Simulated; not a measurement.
# Scatterers in a linear Nb chain, part 2 of 4

Aim: how strongly do single defects scatter electrons in this chain?

DFT PBE, plane waves, PAW; relaxation of a chain's period (the session's first sound run).

So far. Step 2 (The relaxed wire): The cell's length comes to 2.300 Å with no moment. That is -25 % against the start, more than a small adjustment.

**3. The perfect wire**

This step: DFT PBE, plane waves, PAW; channels and complex bands of a perfect chain.

At the relaxed period the Bloch states of the perfect chain are found at each energy: those that move forward count the open channels, and those that decay describe how a disturbance dies away inside the wire itself. An energy step of 0.035 eV is under the 0.039 eV that the program asks for its thermal average at 300 K.

input.yaml

```yaml
crystal:
  lattice:
    - [7.5, 0.0, 0.0]
    - [0.0, 7.5, 0.0]
    - [0.0, 0.0, 2.2997944498]
  atoms:
    - { symbol: Nb, position: [0.5, 0.5, 0.0] }
kpoints:
  mp_grid: { grid: [1, 1, 35] }
scf:
  occupations: { method: fermi_dirac, width: 0.05 }
hamiltonian:
  xc: pbe
output:
  transmission:
    e_range: [-2, 2]
    de: 0.035
    kmesh: [1, 1]
    reduced_basis: true
    leads: [[0, 0]]
```

Launch:

```
dft run input.yaml --threads 4 --pin off --max-ram 8192MiB --backend cpu --events-out ev --progress --plain --runs-dir out
```

Numbers of over 12 decimals in the logs are rounded to 6 here.

Log:

```text
[...]
Crystal: 1 atoms, lattice volume = 129.363 Å³
Basis set: ecut = 420 eV, 2527 PW (Γ)
Bands: 11, of which v1, the nominal top of the filled ones, is band 7 counted from 1 (6 counted from 0)
Symmetry: 16 space group operations
[...]
k-points: 18 of 35
[...]
SCF iter   1: F=—  HF=-4547.954101 eV  |F-HF|=—  |Δ(HF+E_count)|=         —  Δρ=7.67e-3  dr2=9.90e-2  ethr=1.77e-3  ⟨swp⟩=6.4  Hψ=1249  notcnv=0
[...]
SCF iter   7: F=-4547.950668 eV  HF=-4547.950668 eV  |F-HF|=5.01e-9  |Δ(HF+E_count)|=   1.47e-7  Δρ=1.62e-6  dr2=2.96e-9  ethr=7.69e-10  ⟨swp⟩=4.9  Hψ=787  notcnv=0
SCF 1 converged in 7 iterations: F = -4547.950668 eV  dr2 = 2.96e-9
[...]
transmission: 3 of 18 steps passed
transmission: 6 of 18 steps passed
[...]
transmission: 18 of 18 steps passed
SCF converged after 7 iterations
Free energy (F): -4547.950668 eV
[...]
Internal energy: -4547.934961 eV  (E = F + TS)
E sigma→0 (E₀):  -4547.942814 eV
Entropy (-TS):   -0.015707 eV (-15.707 meV/atom)
Fermi energy:    -0.999406 eV
[...]
--- Band table (eV; the first three rows and the last of 18) ---
  k-point 0: bands = [... 3 lower, -29.4560, -4.2029, -2.4987, -1.4541, -1.4064, 1.0347, 1.0347, 3.0147]
  k-point 1: bands = [... 3 lower, -29.5017, -4.1160, -2.4772, -1.4386, -1.3911, 1.0251, 1.0251, 3.0376]
  k-point 2: bands = [... 3 lower, -29.6363, -3.8586, -2.4127, -1.3923, -1.3456, 0.9897, 0.9897, 3.1061]
  k-point 17: bands = [... 3 lower, -31.4933, -3.7359, -3.7359, 1.0767, 1.0829, 2.4012, 4.8206, 8.1234]
--- Transmission ---
  basis      : 497 plane waves across, 3 finite elements along
  points     : 1, standing for a mesh of 1 x 1
  filling    : by the input's occupations and mesh, since the crystals that have channels conduct as metals do. If one of these is a semiconductor, that mesh has misplaced its level
  energies   : 115 from -2.000000 to 1.990000 eV about the Fermi level, 0.035000 eV apart; the leads are filled to 0.000000 eV, and channels, transmission and decay are at -0.005000 eV
  crystal 0  : Nb1, at the sites [0, 0], period 2.2998 Å: whole cells are its period
    offset         : up to 0.0000 Å between an atom of the period and one for which it stands
    filled         : 9.5 meV over the level at which it is neutral
    channels       : 6.000000e0 a spin
    conductance    : 8.2646e14 S/m² at 300 K; may be off by some 0.0 % by where its bands' edges are placed, 0.0 % from the distance to neutral
```

Elapsed: 9.8 s, on 4 threads of Arm Neoverse V1, shared host; peak memory 0.45 GiB.

Reading the cycles: dr2 is the Hartree energy of the density residual (eV), the measure of convergence; HF is the Harris–Foulkes estimate of the energy, which meets the free energy F at convergence.

This step gave:

```
energy at zero smearing                                  : -4547.9428 eV
channels at the energy nearest the Fermi level, one spin : 6
conductance of the lead as this run defines it           : 6.000 G₀
band gap                                                 : 0 eV
```

Open channels of the lead, one spin against energy, zero at the Fermi level:

```tsv
energy (eV)	open channels of the lead, one spin
-2.000	3
-1.895	3
-1.790	3
-1.685	3
-1.615	3
-1.510	3
-1.405	4
-1.300	4
-1.195	4
-1.090	4
-0.985	4
-0.915	4
-0.810	4
-0.705	4
-0.600	4
-0.495	4
-0.390	6
-0.285	6
-0.215	6
-0.110	6
-0.005	6
0.100	6
0.205	6
0.310	6
0.415	6
0.485	6
0.590	6
0.695	6
0.800	6
0.905	6
1.010	6
1.115	6
1.185	6
1.290	6
1.395	6
1.500	6
1.605	6
1.710	6
1.815	6
1.885	6
```

The slowest values at each energy, most degenerate partners merged, listed up to 1.5 1/Å. The Im kz of the slowest decaying states by energy, zero at the Fermi level:

```tsv
energy (eV)	decay 1 (Å⁻¹)	decay 2 (Å⁻¹)	decay 3 (Å⁻¹)	decay 4 (Å⁻¹)
-2.0000	0.377	0.749	0.765	1.16
-1.7550	0.270	0.690	0.707	1.13
-1.5100	0.0552	0.625	0.643	1.10
-1.2650	0.551	0.571	1.07	1.19
-0.9850	0.449	0.472	1.04	1.16
-0.7400	0.332	0.361	1.00	1.13
-0.4950	0.126	0.187	0.968	1.10
-0.2500	0.932	1.07	1.22	1.38
-0.0050	0.894	1.04	1.19	1.35
0.2400	0.854	1.00	1.16	1.33
0.4850	0.812	0.972	1.13	1.31
0.7650	0.760	0.932	1.10	1.28
1.0100	0.71	0.897	1.07	1.25
1.2550	0.655	0.859	1.03	1.23
1.5000	0.590	0.820	1.000	1.20
1.7450	0.511	0.779	0.965	1.17
```

By hand: the program gives 8.2646 × 10^14 S/m² over the cell's cross-section of 56.25 Å² = 5.625 × 10^-19 m², so one cell conducts 4.649 × 10^-4 S. Divided by G0 = 2e²/h = 7.748 × 10^-5 S this is 6.00 G0, a resistance of 2.15 kΩ.

At the computed energy nearest the Fermi level there are 6 channels a spin, and the thermal average gives 6.00 G₀.

**4. Transmission, defect one atom moved sideways, not relaxed**

This step: DFT PBE, plane waves, PAW; transmission of a junction in a chain.

System of this step: linear Nb chain, one atom moved sideways, not relaxed. The cell holds 12 atoms: 12 Nb. Its edges and angles: a = 7.500 Å, b = 7.500 Å, c = 27.598 Å, α = 90.0°, β = 90.0°, γ = 90.0°. Regions: held atoms, 8 atoms (8 Nb); free atoms, 4 atoms (4 Nb). Vacuum lies along a and b. The structure's axis is c.

The cell is now read as a scatterer between two semi-infinite leads, named by two sites one period apart. The scattering states in its self-consistent potential are matched to the leads' states at each energy. One point across is taken, as for a wire in vacuum.

input.yaml

```yaml
crystal:
  lattice:
    - [7.5, 0.0, 0.0]
    - [0.0, 7.5, 0.0]
    - [0.0, 0.0, 27.5975333975]
  atoms:
    - { symbol: Nb, position: [0.5, 0.5, 0.0] }
    - { symbol: Nb, position: [0.5, 0.5, 0.083333333] }
    - { symbol: Nb, position: [0.5, 0.5, 0.166666667] }
    - { symbol: Nb, position: [0.5, 0.5, 0.25] }
    - { symbol: Nb, position: [0.5, 0.5, 0.333333333] }
    - { symbol: Nb, position: [0.5, 0.5, 0.416666667] }
    - { symbol: Nb, position: [0.66, 0.5, 0.5] }
    - { symbol: Nb, position: [0.5, 0.5, 0.583333333] }
    - { symbol: Nb, position: [0.5, 0.5, 0.666666667] }
    - { symbol: Nb, position: [0.5, 0.5, 0.75] }
    - { symbol: Nb, position: [0.5, 0.5, 0.833333333] }
    - { symbol: Nb, position: [0.5, 0.5, 0.916666667] }
kpoints:
  mp_grid: { grid: [1, 1, 5] }
scf:
  occupations: { method: fermi_dirac, width: 0.05 }
hamiltonian:
  xc: pbe
output:
  transmission:
    e_range: [-2, 2]
    de: 0.035
    kmesh: [1, 1]
    reduced_basis: true
    leads: [[11, 0]]
  dos: { projected: true, e_range: [-4, 3] }
  write_potential: true
  write_density: true
  volumetric_format: npy
  elf: true
```

Log:

```text
[...]
Crystal: 12 atoms, lattice volume = 1552.361 Å³
Basis set: ecut = 420 eV, 30373 PW (Γ)
Bands: 94, of which v1, the nominal top of the filled ones, is band 78 counted from 1 (77 counted from 0)
Symmetry: 4 space group operations
[...]
k-points: 3 of 5
[...]
SCF iter   1: F=—  HF=-54575.863379 eV  |F-HF|=—  |Δ(HF+E_count)|=         —  Δρ=1.24e-2  dr2=3.22e1  ethr=1.77e-3  ⟨swp⟩=9.7  Hψ=1226  notcnv=0
[...]
SCF iter  11: F=-54575.365585 eV  HF=-54575.365585 eV  |F-HF|=5.38e-10  |Δ(HF+E_count)|=   2.14e-8  Δρ=7.18e-7  dr2=1.10e-8  ethr=6.41e-11  ⟨swp⟩=2.0  Hψ=532  notcnv=0
SCF 1 converged in 11 iterations: F = -54575.365585 eV  dr2 = 1.10e-8
[...]
transmission: 35 of 210 steps passed
transmission: 70 of 210 steps passed
[...]
transmission: 210 of 210 steps passed
WARN: The output density's exchange-correlation potential varies sharply where the density is thin. Do not read a vacuum level from v_tot or v_xc, or from such a field of the output density. On a cell that repeats whose density bears no net charge and no dipole along the vacuum's axis use v_es (v_loc + v_h of the components); under efield.dipole_correction with no amplitude use v_es + v_field, which holds any externa [...]
SCF converged after 11 iterations
Free energy (F): -54575.365585 eV
[...]
Internal energy: -54575.112995 eV  (E = F + TS)
E sigma→0 (E₀):  -54575.239290 eV
Entropy (-TS):   -0.252589 eV (-21.049 meV/atom)
Fermi energy:    -0.935288 eV
[...]
--- Band table (eV) ---
  k-point 0: bands = [... 74 lower, -1.1295, -1.0934, -1.0671, -0.9774, -0.8631, -0.8284, -0.7096, -0.6922, ... 12 higher]
  k-point 1: bands = [... 74 lower, -1.1276, -1.1160, -1.0221, -0.9646, -0.9081, -0.7874, -0.7767, -0.6818, ... 12 higher]
  k-point 2: bands = [... 74 lower, -1.1161, -1.0632, -1.0443, -0.9778, -0.9219, -0.8547, -0.7776, -0.7403, ... 12 higher]
--- Transmission ---
  basis      : 497 plane waves across, 35 finite elements along
  points     : 1, standing for a mesh of 1 x 1
[...]
crystal 0  : Nb1, at the sites [11, 0], period 2.2998 Å, over 25.30 Å; its Hamiltonian steps by up to 16.3 meV
[...]
filled         : 4.4 meV under the level at which it is neutral
    channels       : 6.000000e0 a spin
[...]
junction   : crystal 0 to crystal 0, 0.45 to 25.75 Å
    transmission   : 3.866727e0 a spin
    error estimate : 2.273426e-3 a spin from the reduction of the transverse basis, at the most 1.199069e-2 at 0.415000 eV
    conductance    : 5.6513e14 S/m² at 300 K (5.6510e14 on every other energy)
    error estimate : 0.0 % from the energy spacing and 0.0 % from band edges of the leads and from resonances (wavevectors taken as independent; lower de), 0.2 % from the reduction of the transverse basis, 9.6 % from the steps of its leads' Hamiltonians or their offsets (lay more layers), 0.6 % from the distance to neutral
    resistance     : 4.9942e-4 Ω µm² beyond half of each lead's own
```

The job ended after 56 s (4 threads; peak memory 2.1 GiB).

This step gave:

* energy at zero smearing: -54575.2393 eV
* transmission at the energy nearest the Fermi level, one spin: 3.867
* step of the lead's Hamiltonian: 16.3 meV
* conductance of the junction: 4.103 G₀

The transmission, one spin by energy, zero at the Fermi level:

```tsv
energy (eV)	transmission, one spin
-2.000	0.661
-1.895	0.759
-1.790	0.873
-1.685	1.01
-1.615	1.12
-1.510	1.23
-1.405	1.51
-1.300	1.70
-1.195	1.91
-1.090	2.15
-0.985	2.42
-0.915	2.62
-0.810	2.93
-0.705	3.19
-0.600	3.33
-0.495	3.26
-0.390	3.58
-0.285	3.94
-0.215	4.13
-0.110	4.40
-0.040	4.50
-0.005	3.87
0.100	4.64
0.205	4.70
0.310	4.65
0.415	3.17
0.450	4.55
0.485	4.49
0.590	4.32
0.695	4.10
0.800	3.97
0.905	3.84
1.010	3.72
1.115	3.61
1.185	3.53
1.290	3.42
1.395	3.31
1.500	3.20
1.605	3.10
1.710	2.99
1.815	2.87
1.885	2.73
```

The open channels of the lead, one spin by energy, zero at the Fermi level:

```tsv
energy (eV)	open channels of the lead, one spin
-2.00	3
-1.90	3
-1.79	3
-1.69	3
-1.58	3
-1.48	4
-1.37	4
-1.23	4
-1.12	4
-1.02	4
-0.92	4
-0.81	4
-0.70	4
-0.60	4
-0.49	4
-0.39	6
-0.28	6
-0.18	6
-0.07	6
-0.01	6
0.07	6
0.17	6
0.28	6
0.38	6
0.48	6
0.59	6
0.69	6
0.80	6
0.91	6
1.01	6
1.11	6
1.22	6
1.36	6
1.47	6
1.57	6
1.68	6
1.78	6
1.89	6
1.99	6
```

Projected DOS an atom over height of the atomic layer and energy from the Fermi level. Layers: Nb Nb Nb Nb Nb Nb Nb Nb Nb Nb Nb Nb (hydrogen named only where alone); broadened by a Gaussian of 0.15 eV, since few k-points sample the long cell.

Ten even steps from '_' (0.00 states/eV) to '@' (4.17 states/eV), each cell a mean:
```
__....__....__....__....
--::----::--==--::----::
++--==++::++++++::++==--
======++--++##++--++====
==++==++==++@@++==++==++
++++++++++**%%**++++++++
**##**####**##**####**##
########****##****######
==--------==##==--------
--::--::::==++==::::--::
--::------==++==------::
--====--------------====
..----..--==--==--..----
::::....----::----....::
==::..::==--::--==::..::
..::--====::..::====--::
--==++++--::..::--++++==
::::::::..______..::::::
......______________....
________________________
________________________
________________________
```
Columns: height of the atomic layer (Å) from 0 to 25.3; rows upwards: energy from the Fermi level (eV) from -3.98 to 1.47.

ELF in the ca plane at fractional y = 0.500, with atoms of Nb within 0.2 Å of it. It is the smooth field of the valence electrons, not physical close to the nuclei.

Ten even steps from '0' (0.05) to '9' (0.73), each cell a mean:
```
00001111100000000000000001000000000001100000
11111111111111111110001111111111111111111111
33211111112232222211122211122221122221122221
44321233112443344321234321234422234432234432
45423798523553456421245421246531235532235542
24536989844532366410246411146521136531125631
23436936943322256311235311135421125421124521
76435989843466444467534467644457644447754446
99633687534899844799953699963599984489984379
27844333445944954862863772773683684594495486
69845534545977954886963796973696884497795488
99524656633799744699843589854479964479974469
43113566521244344333334333334333334433334433
10012444310001356311145310135421135521125531
10001233210002466421245421246521135531135531
21001121100012466422244321245421235432234532
21000111000012344322233221233321123321123321
10000011000011222211111111111111111111111111
00000111000000000011100011100001100001100000
00000111100000000000000001000000000000000000
```
Columns run along c (16.0 Å, from fractional 0.42 to 1.00 of the cell), rows up along a (7.5 Å). Atoms in or near the plane, at fractional coordinates: Nb at (0.50, 0.66), Nb at (0.58, 0.50), Nb at (0.67, 0.50), Nb at (0.75, 0.50), Nb at (0.83, 0.50), Nb at (0.92, 0.50).

Electrostatic potential energy in the ca plane at fractional y = 0.500, with atoms of Nb within 0.2 Å of it. With pseudopotentials it is smooth inside the atoms' cores, unlike the true potential.

Ten even steps from '0' (-79 eV) to '9' (4 eV), each cell a mean:
```
99999999999999999999999999999999999999999999
99999999999999999999999999999999999999999999
99999999999999999999999999999999999999999999
99999888899999999999999999999999999999999999
99998645789999999999999999999999999999999999
99996301489999999999999999999999999999999999
88986100379988999988999988899998899998899998
56886201478766789865789865689875678876678886
12688645787411478521368621268731157741147852
00489888987200267300157400047510037620026730
01589999997300267400267510157620047730036740
34789999998633688743578753478853468863368864
78899999999877899887899887889987889987789988
99999999999999999999999999999999999999999999
99999999999999999999999999999999999999999999
99999999999999999999999999999999999999999999
99999999999999999999999999999999999999999999
99999999999999999999999999999999999999999999
99999999999999999999999999999999999999999999
99999999999999999999999999999999999999999999
```
Columns run along c (16.0 Å, from fractional 0.42 to 1.00 of the cell; values clipped at the 3rd and 97th percentile), rows up along a (7.5 Å). Atoms in or near the plane, at fractional coordinates: Nb at (0.50, 0.66), Nb at (0.58, 0.50), Nb at (0.67, 0.50), Nb at (0.75, 0.50), Nb at (0.83, 0.50), Nb at (0.92, 0.50).

Valence density in the ca plane at fractional y = 0.500, with atoms of Nb within 0.2 Å of it. It is the smooth field of the valence electrons, not physical close to the nuclei.

Ten even steps from '0' (0.0 e/Å³) to '9' (5.0 e/Å³), each cell a mean:
```
00000000000000000000000000000000000000000000
00000000000000000000000000000000000000000000
00000000000000000000000000000000000000000000
00000000000000000000000000000000000000000000
00000233100000000000000000000000000000000000
00002698410000000000000000000000000000000000
00002899610000000000000000000000000000000000
22102698410122100122100012210012210012210012
86211243111488411378521268621258731148841137
99410000002799722599831499941389962279972259
98300000001699621499731389841279951269962149
54100000000255210245310135410135420125521024
10000000000001000001000001000001000001100000
00000000000000000000000000000000000000000000
00000000000000000000000000000000000000000000
00000000000000000000000000000000000000000000
00000000000000000000000000000000000000000000
00000000000000000000000000000000000000000000
00000000000000000000000000000000000000000000
00000000000000000000000000000000000000000000
```
Columns run along c (16.0 Å, from fractional 0.42 to 1.00 of the cell), rows up along a (7.5 Å). Atoms in or near the plane, at fractional coordinates: Nb at (0.50, 0.66), Nb at (0.58, 0.50), Nb at (0.67, 0.50), Nb at (0.75, 0.50), Nb at (0.83, 0.50), Nb at (0.92, 0.50).

By hand: the program gives 5.6513 × 10^14 S/m² over the cell's cross-section of 56.25 Å² = 5.625 × 10^-19 m², so one cell conducts 3.179 × 10^-4 S. Divided by G0 = 2e²/h = 7.748 × 10^-5 S this is 4.10 G0, a resistance of 3.15 kΩ.

The conductance is 4.10 G₀, with 6 channels a spin open in the lead. The lead's Hamiltonian steps by 16.3 meV, which the program lets pass, though it counts in the error estimate. The largest term of the program's error estimate is 10 %.

(Part 2 of 4 ends here.)

[Logs are printed without paths, hosts, clocks, repeated set-up lines and the standing remarks that a program may print on its own settings, such as how far it seeks lower states.]

[Hosts, paths, dates, database ids (printed as entryN), source tags and the programs' standing remarks are cut or masked in the printed files.]
